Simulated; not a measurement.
**SrAl4Si2Rh: relaxing a made-up structure**

It takes space group P4/mmm (No. 123, tetragonal). The conventional cell has a = 4.210 Å, b = 4.210 Å, c = 8.290 Å, α = 90.00°, β = 90.00°, γ = 90.00°. Rh has 8 Al at 2.51 Å nearest. Nearest to Sr lie 8 Si at 3.21 Å and 8 Al at 3.48 Å. Si has 1 Si at 2.40 Å and 4 Al at 2.63 Å and 4 Sr at 3.21 Å nearest. Nearest to Al lie 2 Rh at 2.51 Å and 2 Si at 2.63 Å and 5 Al at 2.75 to 2.98 Å and 2 Sr at 3.48 Å. Farther neighbours are not listed.

```xyz
8
Lattice="4.2100 0.0000 0.0000 0.0000 4.2100 0.0000 0.0000 0.0000 8.2903" Properties=species:S:1:pos:R:3 pbc="T T T"
Rh    0.0000    0.0000    0.0000
Sr    0.0000    0.0000    4.1451
Si    2.1050    2.1050    5.3457
Si    2.1050    2.1050    2.9446
Al    2.1050    0.0000    6.9166
Al    0.0000    2.1050    6.9166
Al    2.1050    0.0000    1.3736
Al    0.0000    2.1050    1.3736
```

```yaml
method: DFT, r2SCAN, plane-wave PAW, files of the set soft_1, scalar-relativistic, no spin, cell and ions relaxed at zero pressure; PAW set soft_1 (and 1 further level or step)
program: unnamed code
settings_of_one_run: cutoff 500 eV, 6×6×3 k-mesh, Fermi-Dirac occupations, smearing width 0.05 eV, PAW set soft 1
cost: 2 runs, 33 s in all on 4 threads of Arm Neoverse V2, shared host (the runs of this entry)
notes: Bands cross the Fermi level, so it is a metal or semimetal at this level. The electron count is odd, which forces that without spin polarisation or a larger cell. The runs have no spin, and magnetism wasn’t tested.
space_group_relaxed: P4/mmm
conventional_cell: a = 4.210, b = 4.210, c = 8.290 Å; α = 90.0°, β = 90.0°, γ = 90.0°
volume_per_atom: 18.37 Å³ (guess 19.32)
```

SrAl4Si2Rh relaxes to P4/mmm with a = 4.210, b = 4.210 and c = 8.290 Å. The guessed volume was 5 % too large.

[Logs are printed without paths, hosts, clocks, repeated set-up lines and the standing remarks that a program may print on its own settings, such as how far it seeks lower states.]

[Hosts, paths, dates, database ids (printed as entryN), source tags and the programs' standing remarks are cut or masked in the printed files.]
